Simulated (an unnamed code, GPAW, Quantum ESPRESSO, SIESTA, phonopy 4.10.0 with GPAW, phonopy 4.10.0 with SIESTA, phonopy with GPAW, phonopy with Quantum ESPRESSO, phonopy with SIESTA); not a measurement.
# BaSi3 (Fm-3m): frozen phonons in the unit cell, part 2 of 3

Is this structure of BaSi3 (Fm-3m) stable at the zone centre, and do the programs agree?

Quantum ESPRESSO 7.5; DFT PBE, plane waves, GBRV ultrasoft pseudopotentials (first level; the others are named where they enter).

So far, highest optical zone-centre mode (no LO-TO term) (cm⁻¹): step 5 (from forces to phonons, Quantum ESPRESSO PBE (own cell)) 200.

The structure was built from a prototype and need not be the compound's stable phase.

## Step 7: From forces to phonons, GPAW PBE

Level of this step: DFT PBE, scalar-relativistic, plane waves, GPAW PAW setups (phonopy 4.10.0 with GPAW).

File phonons.py:

```python
import numpy as np
import phonopy

ph = phonopy.load('phonopy_disp.yaml', produce_fc=False, is_nac=False)
f = np.load('forces.npy')
ph.forces = f - f.mean(axis=1, keepdims=True)
ph.produce_force_constants()
ph.symmetrize_force_constants()
ph.run_qpoints([[0, 0, 0]])
print('THz', np.round(ph.qpoints.frequencies[0], 3))
ph.set_irreps([0, 0, 0], degeneracy_tolerance=0.05)
ph.show_irreps()
```

Started as:

```bash
python phonons.py
```

Log:

```text
THz [-0.    -0.    -0.     2.238  2.238  2.238  3.868  3.868  3.868  6.07
  6.07   6.07 ]

-------------------------------
  Irreducible representations
-------------------------------
q-point: [0. 0. 0.]
Point group: m-3m
Point group at q-point: m-3m

Original rotation matrices:

     1         2         3         4         5         6
 --------  --------  --------  --------  --------  --------
  1  0  0  -1  0  0   1  1  1  -1 -1 -1   0  1  0   0 -1  0
  0  1  0   0 -1  0   0  0 -1   0  0  1   1  0  0  -1  0  0
  0  0  1   0  0 -1  -1  0  0   1  0  0  -1 -1 -1   1  1  1

     7         8         9        10        11        12
 --------  --------  --------  --------  --------  --------
  0  0 -1   0  0  1   0  0  1   0  0 -1  -1  0  0   1  0  0
  1  1  1  -1 -1 -1  -1 -1 -1   1  1  1   0 -1  0   0  1  0
  0 -1  0   0  1  0   1  0  0  -1  0  0   1  1  1  -1 -1 -1

    13        14        15        16        17        18
 --------  --------  --------  --------  --------  --------
 -1 -1 -1   1  1  1   0 -1  0   0  1  0   0  0  1   0  0 -1
  0  0  1   0  0 -1  -1  0  0   1  0  0   0  1  0   0 -1  0
  0  1  0   0 -1  0   0  0 -1   0  0  1  -1 -1 -1   1  1  1

    19        20        21        22        23        24
 --------  --------  --------  --------  --------  --------
 -1  0  0   1  0  0  -1 -1 -1   1  1  1   0 -1  0   0  1  0
  0  0 -1   0  0  1   1  0  0  -1  0  0   1  1  1  -1 -1 -1
  0 -1  0   0  1  0   0  0  1   0  0 -1  -1  0  0   1  0  0

    25        26        27        28        29        30
 --------  --------  --------  --------  --------  --------
  1  0  0  -1  0  0   1  1  1  -1 -1 -1   0  1  0   0 -1  0
 -1 -1 -1   1  1  1   0 -1  0   0  1  0   0  0  1   0  0 -1
  0  1  0   0 -1  0   0  0 -1   0  0  1   1  0  0  -1  0  0

    31        32        33        34        35        36
 --------  --------  --------  --------  --------  --------
  0  0 -1   0  0  1  -1 -1 -1   1  1  1   0 -1  0   0  1  0
[...]
37        38        39        40        41        42
 --------  --------  --------  --------  --------  --------
[...]
43        44        45        46        47        48
 --------  --------  --------  --------  --------  --------
[...]
Transformation matrix:

-0.500  0.000 -0.500
 0.000  0.500  0.500
 0.500  0.500  0.000

Rotation matrices after transformation matrix:

     E         i        C4        S4       C4^2       sgh
 --------  --------  --------  --------  --------  --------
[...]
C4        S4       C4^2       sgh       C2        sgd
 --------  --------  --------  --------  --------  --------
[...]
C4^2       sgh       C2        sgd       C3        S6
 --------  --------  --------  --------  --------  --------
[...]
C2        sgd       C3        S6        C4        S4
 --------  --------  --------  --------  --------  --------
[...]
C3        S6        C2        sgd       C3        S6
 --------  --------  --------  --------  --------  --------
[...]
C4        S4        C3        S6        C4        S4
 --------  --------  --------  --------  --------  --------
[...]
0  1  0   0 -1  0   0  0  1   0  0 -1   0  0  1   0  0 -1
  1  0  0  -1  0  0   1  0  0  -1  0  0   0 -1  0   0  1  0

    C3        S6        C2        sgd       C3        S6
 --------  --------  --------  --------  --------  --------
  0 -1  0   0  1  0  -1  0  0   1  0  0   0 -1  0   0  1  0
  0  0  1   0  0 -1   0  0  1   0  0 -1   0  0 -1   0  0  1
 -1  0  0   1  0  0   0  1  0   0 -1  0   1  0  0  -1  0  0

    C2        sgd       C3        S6        C4        S4
 --------  --------  --------  --------  --------  --------
 -1  0  0   1  0  0   0  1  0   0 -1  0   1  0  0  -1  0  0
  0  0 -1   0  0  1   0  0 -1   0  0  1   0  0 -1   0  0  1
  0 -1  0   0  1  0  -1  0  0   1  0  0   0  1  0   0 -1  0

Character table:

  1 (   0.000): T1u
    ( 3,   0.0) ( 3, 180.0) ( 1,   0.0) ( 1, 180.0) ( 1, 180.0) ( 1,   0.0)
    ( 1,   0.0) ( 1, 180.0) ( 1, 180.0) ( 1,   0.0) ( 1, 180.0) ( 1,   0.0)
    ( 1, 180.0) ( 1,   0.0) ( 1, 180.0) ( 1,   0.0) ( 0,   0.0) ( 0,   0.0)
    ( 1, 180.0) ( 1,   0.0) ( 0,   0.0) ( 0,   0.0) ( 1,   0.0) ( 1, 180.0)
    ( 0,   0.0) ( 0,   0.0) ( 1, 180.0) ( 1,   0.0) ( 0,   0.0) ( 0,   0.0)
    ( 1,   0.0) ( 1, 180.0) ( 0,   0.0) ( 0,   0.0) ( 1,   0.0) ( 1, 180.0)
    ( 0,   0.0) ( 0,   0.0) ( 1, 180.0) ( 1,   0.0) ( 0,   0.0) ( 0,   0.0)
    ( 1, 180.0) ( 1,   0.0) ( 0,   0.0) ( 0,   0.0) ( 1,   0.0) ( 1, 180.0)

  4 (   2.238): T1u
    ( 3,   0.0) ( 3, 180.0) ( 1,   0.0) ( 1, 180.0) ( 1, 180.0) ( 1,   0.0)
    ( 1,   0.0) ( 1, 180.0) ( 1, 180.0) ( 1,   0.0) ( 1, 180.0) ( 1,   0.0)
    ( 1, 180.0) ( 1,   0.0) ( 1, 180.0) ( 1,   0.0) ( 0,   0.0) ( 0,   0.0)
    ( 1, 180.0) ( 1,   0.0) ( 0,   0.0) ( 0,   0.0) ( 1,   0.0) ( 1, 180.0)
    ( 0,   0.0) ( 0,   0.0) ( 1, 180.0) ( 1,   0.0) ( 0,   0.0) ( 0,   0.0)
    ( 1,   0.0) ( 1, 180.0) ( 0,   0.0) ( 0,   0.0) ( 1,   0.0) ( 1, 180.0)
    ( 0,   0.0) ( 0,   0.0) ( 1, 180.0) ( 1,   0.0) ( 0,   0.0) ( 0,   0.0)
    ( 1, 180.0) ( 1,   0.0) ( 0,   0.0) ( 0,   0.0) ( 1,   0.0) ( 1, 180.0)

  7 (   3.868): T2g
[...]
10 (   6.070): T1u
    ( 3,   0.0) ( 3, 180.0) ( 1,   0.0) ( 1, 180.0) ( 1, 180.0) ( 1,   0.0)
    ( 1,   0.0) ( 1, 180.0) ( 1, 180.0) ( 1,   0.0) ( 1, 180.0) ( 1,   0.0)
    ( 1, 180.0) ( 1,   0.0) ( 1, 180.0) ( 1,   0.0) ( 0,   0.0) ( 0,   0.0)
    ( 1, 180.0) ( 1,   0.0) ( 0,   0.0) ( 0,   0.0) ( 1,   0.0) ( 1, 180.0)
    ( 0,   0.0) ( 0,   0.0) ( 1, 180.0) ( 1,   0.0) ( 0,   0.0) ( 0,   0.0)
    ( 1,   0.0) ( 1, 180.0) ( 0,   0.0) ( 0,   0.0) ( 1,   0.0) ( 1, 180.0)
    ( 0,   0.0) ( 0,   0.0) ( 1, 180.0) ( 1,   0.0) ( 0,   0.0) ( 0,   0.0)
    ( 1, 180.0) ( 1,   0.0) ( 0,   0.0) ( 0,   0.0) ( 1,   0.0) ( 1, 180.0)
```

Worked out from the results:

* highest optical zone-centre mode (no LO-TO term): 202.5 cm⁻¹
* lowest optical zone-centre mode: 74.66 cm⁻¹

No LO-TO term; unit eigenvectors of the mass-weighted matrix. The modes at Γ (shares of kinetic energy by element, %):

```tsv
mode	frequency (cm⁻¹)	symmetry	Ba %	Si %
1	0.0	T1u	62	38
2	0.0	T1u	62	38
3	0.0	T1u	62	38
4	74.7	T1u	6	94
5	74.7	T1u	6	94
6	74.7	T1u	6	94
7	129.0	T2g	0	100
8	129.0	T2g	0	100
9	129.0	T2g	0	100
10	202.5	T1u	32	68
11	202.5	T1u	32	68
12	202.5	T1u	32	68
```

The highest optical mode goes from 200.1 cm⁻¹ in the first level to 202.5 cm⁻¹ in the same cell.

## Step 8: Side by side: Quantum ESPRESSO PBE GBRV ultrasoft 40 (own cell) and GPAW PBE 600

Modes are matched by rank at each shared wavevector, so modes of unlike symmetry can be paired where their order differs.

Numbers from this step:

* root-mean-square difference: 1.37 cm⁻¹
* largest difference: 2.33 cm⁻¹

Mode numbers are those of the first run; the acoustic modes at Γ are left out. Frequencies side by side, by row:

```tsv
q (reciprocal lattice)	mode	Quantum ESPRESSO PBE GBRV ultrasoft 40 (own cell) (cm⁻¹)	GPAW PBE 600 (cm⁻¹)
0 0 0	4	74.22	74.66
0 0 0	5	74.22	74.66
0 0 0	6	74.22	74.66
0 0 0	7	129.1	129
0 0 0	8	129.1	129
0 0 0	9	129.1	129
0 0 0	10	200.1	202.5
0 0 0	11	200.1	202.5
0 0 0	12	200.1	202.5
```

The largest difference on the solved modes is 2.3 cm⁻¹, 1.2 % of the first level's highest frequency.

## Step 9: Displaced cells, SIESTA PBE TZP

Strictly confined atomic orbitals (TZP) keep the basis small; forces then carry an error of the basis and a ripple from the real-space grid.

This step: DFT PBE, numerical atomic orbitals (TZP), PseudoDojo norm-conserving pseudopotentials converted to PSML (SIESTA 5.4.2).

File forces.py:

```python
import os
import numpy as np
from ase.io import read, write
from ase.units import Rydberg
from ase.calculators.siesta import Siesta
from ase.calculators.siesta.parameters import Species
from glob import glob

def calculator(label):
    return Siesta(label='siesta', directory=label, command='mpirun -n 4 siesta < PREFIX.fdf > PREFIX.out', xc='PBE', basis_set='TZP',
                  energy_shift=0.01 * Rydberg, mesh_cutoff=800 * Rydberg, spin='non-polarized', pseudo_path=os.path.abspath('pseudo'), symlink_pseudos=True,
                  species=[Species(symbol=e, basis_set='TZP', pseudopotential=e + '.psml') for e in ['Ba', 'Si']],
                  fdf_arguments={'kgrid.MonkhorstPack': ['10 0 0 0.0', '0 10 0 0.0', '0 0 10 0.0'], 'SCF.DM.Tolerance': 1e-6, 'MaxSCFIterations': 200, 'SCF.MustConverge': True,
                                 'ElectronicTemperature': '0.1 eV', 'SCF.Mixer.Weight': 0.2, 'SCF.Mixer.History': 8, 'Diag.ParallelOverK': True,
                                 'Grid.CellSampling': ['0.5 0.5 0.0', '0.5 0.0 0.5', '0.0 0.5 0.5']})

forces = []
for name in sorted(glob('POSCAR-*')):
    atoms = read(name, format='vasp')
    atoms.calc = calculator(name.replace('POSCAR', 'disp'))
    forces.append(atoms.get_forces())
    print(name, 'energy', round(atoms.get_potential_energy(), 6), 'eV  largest force', round(float(abs(forces[-1]).max()), 5), 'eV/A', flush=True)
np.save('forces.npy', np.array(forces))
```

File POSCAR:

```
Ba Si
 1.0000000000000000
    -3.5797005999999985    0.0000000000000000    3.5797005999999985
     0.0000000000000000    3.5797005999999976    3.5797005999999980
    -3.5797005999999985    3.5797005999999976    0.0000000000000000
 Ba  Si 
   1   3
Direct
 -0.0000000000000000  0.0000000000000000  0.0000000000000000
  0.5000000000000000  0.4999999999999999  0.5000000000000000
  0.7500000000000001  0.7499999999999999  0.7499999999999999
  0.2500000000000000  0.2500000000000000  0.2500000000000000
```

File displace.py:

```python
import phonopy
from phonopy.interface.calculator import read_crystal_structure, write_supercells_with_displacements

cell, info = read_crystal_structure('POSCAR', interface_mode='vasp')
ph = phonopy.Phonopy(cell, supercell_matrix=[1, 1, 1], primitive_matrix='P')
ph.generate_displacements(distance=0.02)
write_supercells_with_displacements('vasp', ph.supercell, ph.supercells_with_displacements)
ph.save('phonopy_disp.yaml')
print(len(ph.supercells_with_displacements), 'displaced supercells of', len(ph.supercell), 'atoms')
```

Started as:

```bash
python displace.py
python forces.py
```

Log:

```text
POSCAR-001 energy -1105.058176 eV  largest force 0.15126 eV/A
POSCAR-002 energy -1105.059834 eV  largest force 0.03429 eV/A
POSCAR-003 energy -1105.059539 eV  largest force 0.06062 eV/A
```

Hardware: 4 MPI ranks of Arm Neoverse V2, shared host.

Numbers from this step:

```
net force left over, by displaced cell : 2.00e-5, 2.00e-4, 9.00e-5 eV/Å
```

The largest force components lie between 0.034 and 0.15 eV/Å.

## Step 10: Force constants by phonopy, SIESTA PBE TZP

phonons.py is that of step 7.

Started as:

```bash
python phonons.py
```

Log:

```text
THz [-0.     0.     0.     4.891  4.891  4.891  5.35   5.35   5.35   7.412
  7.412  7.412]

-------------------------------
  Irreducible representations
-------------------------------
q-point: [0. 0. 0.]
Point group: m-3m
Point group at q-point: m-3m

Original rotation matrices:

     1         2         3         4         5         6
 --------  --------  --------  --------  --------  --------
  1  0  0  -1  0  0   1  1  1  -1 -1 -1   0  1  0   0 -1  0
  0  1  0   0 -1  0   0  0 -1   0  0  1   1  0  0  -1  0  0
  0  0  1   0  0 -1  -1  0  0   1  0  0  -1 -1 -1   1  1  1

     7         8         9        10        11        12
 --------  --------  --------  --------  --------  --------
[...]
13        14        15        16        17        18
 --------  --------  --------  --------  --------  --------
[...]
37        38        39        40        41        42
[...]
43        44        45        46        47        48
[...]
Transformation matrix:

-0.500  0.000 -0.500
 0.000  0.500  0.500
 0.500  0.500  0.000
[...]
C4^2       sgh       C2        sgd       C3        S6
[...]
C2        sgd       C3        S6        C4        S4
[...]
C3        S6        C2        sgd       C3        S6
[...]
C4        S4        C3        S6        C4        S4
[...]
C3        S6        C2        sgd       C3        S6
 --------  --------  --------  --------  --------  --------
[...]
C2        sgd       C3        S6        C4        S4
 --------  --------  --------  --------  --------  --------
[...]
0  0 -1   0  0  1   0  0 -1   0  0  1   0  0 -1   0  0  1
  0 -1  0   0  1  0  -1  0  0   1  0  0   0  1  0   0 -1  0

Character table:

  1 (  -0.000): T1u
    ( 3,   0.0) ( 3, 180.0) ( 1,   0.0) ( 1, 180.0) ( 1, 180.0) ( 1,   0.0)
    ( 1,   0.0) ( 1, 180.0) ( 1, 180.0) ( 1,   0.0) ( 1, 180.0) ( 1,   0.0)
    ( 1, 180.0) ( 1,   0.0) ( 1, 180.0) ( 1,   0.0) ( 0,   0.0) ( 0,   0.0)
[...]
4 (   4.891): T1u
[...]
7 (   5.350): T2g
[...]
10 (   7.412): T1u
[...]
( 0,   0.0) ( 0,   0.0) ( 1, 180.0) ( 1,   0.0) ( 0,   0.0) ( 0,   0.0)
    ( 1, 180.0) ( 1,   0.0) ( 0,   0.0) ( 0,   0.0) ( 1,   0.0) ( 1, 180.0)
```

Worked out from the results:

```
highest optical zone-centre mode (no LO-TO term) : 247.2 cm⁻¹
lowest optical zone-centre mode                  : 163.1 cm⁻¹
```

No LO-TO term; unit eigenvectors of the mass-weighted matrix. Modes at Γ, with each element's share of the kinetic energy:

```tsv
mode	frequency (cm⁻¹)	symmetry	Ba %	Si %
1	0.0	T1u	62	38
2	0.0	T1u	62	38
3	0.0	T1u	62	38
4	163.1	T1u	6	94
5	163.1	T1u	6	94
6	163.1	T1u	6	94
7	178.5	T2g	0	100
8	178.5	T2g	0	100
9	178.5	T2g	0	100
10	247.2	T1u	32	68
11	247.2	T1u	32	68
12	247.2	T1u	32	68
```

Displacements in mode 4 (163.1 cm⁻¹), the largest set to 1:
```
Ba1  0.00  0.09 -0.12
Si2  0.03 -0.80  1.00
Si3 -0.01  0.17 -0.21
Si4 -0.01  0.17 -0.21
```

Displacements in mode 11 (247.2 cm⁻¹), the largest set to 1:
```
Ba1 -0.44  0.00  0.00
Si2  0.16  0.00  0.00
Si3  1.00  0.00  0.00
Si4  1.00  0.00  0.00
```

The highest optical mode goes from 200 cm⁻¹ in the first level to 247 cm⁻¹ in the same cell.

## Step 11: The two compared: Quantum ESPRESSO PBE GBRV ultrasoft 40 (own cell) and SIESTA PBE TZP

The SIESTA run has an energy shift of 0.01 Ry.

Numbers from this step:

```
root-mean-square difference : 64.71 cm⁻¹
largest difference          : 88.91 cm⁻¹
```

Optical modes, paired by symmetry label. Frequencies side by side, by row:

```tsv
q (reciprocal lattice)	mode	Quantum ESPRESSO PBE GBRV ultrasoft 40 (own cell) (cm⁻¹)	SIESTA PBE TZP (cm⁻¹)
0 0 0	4	74.22	163.1
0 0 0	5	74.22	163.1
0 0 0	6	74.22	163.1
0 0 0	7	129.1	178.5
0 0 0	8	129.1	178.5
0 0 0	9	129.1	178.5
0 0 0	10	200.1	247.2
0 0 0	11	200.1	247.2
0 0 0	12	200.1	247.2
```

The largest difference on the solved modes is 88.9 cm⁻¹, 44 % of the first level's highest frequency, on a mode that goes from 74 to 163 cm⁻¹. With one functional a miss of this size is no scatter between programs: it points to the atomic-orbital basis or the pseudopotentials of the second run.

## Step 12: Forces on displaced atoms, SIESTA PBE SZP

Strictly confined atomic orbitals (SZP) keep the basis small; forces then carry an error of the basis and a ripple from the real-space grid.

This step: DFT PBE, numerical atomic orbitals (SZP), PseudoDojo norm-conserving pseudopotentials converted to PSML (SIESTA 5.4.2).

Changes to forces.py since step 9:

```diff
@@ -9,5 +9,5 @@
 def calculator(label):
-    return Siesta(label='siesta', directory=label, command='mpirun -n 4 siesta < PREFIX.fdf > PREFIX.out', xc='PBE', basis_set='TZP',
-                  energy_shift=0.01 * Rydberg, mesh_cutoff=800 * Rydberg, spin='non-polarized', pseudo_path=os.path.abspath('pseudo'), symlink_pseudos=True,
-                  species=[Species(symbol=e, basis_set='TZP', pseudopotential=e + '.psml') for e in ['Ba', 'Si']],
+    return Siesta(label='siesta', directory=label, command='mpirun -n 4 siesta < PREFIX.fdf > PREFIX.out', xc='PBE', basis_set='SZP',
+                  energy_shift=0.002 * Rydberg, mesh_cutoff=800 * Rydberg, spin='non-polarized', pseudo_path=os.path.abspath('pseudo'), symlink_pseudos=True,
+                  species=[Species(symbol=e, basis_set='SZP', pseudopotential=e + '.psml') for e in ['Ba', 'Si']],
                   fdf_arguments={'kgrid.MonkhorstPack': ['10 0 0 0.0', '0 10 0 0.0', '0 0 10 0.0'], 'SCF.DM.Tolerance': 1e-6, 'MaxSCFIterations': 200, 'SCF.MustConverge': True,
```

POSCAR is that of step 9.

displace.py is that of step 9.

Started as:

```bash
python displace.py
python forces.py
```

Log:

```text
POSCAR-001 energy -1104.157399 eV  largest force 0.15792 eV/A
POSCAR-002 energy -1104.159334 eV  largest force 0.02348 eV/A
POSCAR-003 energy -1104.158799 eV  largest force 0.06724 eV/A
```

Numbers from this step:

```yaml
net_force_left_over_by_displaced_cell: 4.00e-5, 1.00e-5, 3.00e-5 eV/Å
```

The largest force components lie between 0.023 and 0.16 eV/Å.

(Continued in part 3 of 3.)

[Host names and launcher messages were left out of these logs when they were recorded.]

[Logs are printed without paths, hosts, clocks, repeated set-up lines and the standing remarks that a program may print on its own settings, such as how far it seeks lower states.]

[Hosts, paths, dates, database ids (printed as entryN), source tags and the programs' standing remarks are cut or masked in the printed files.]
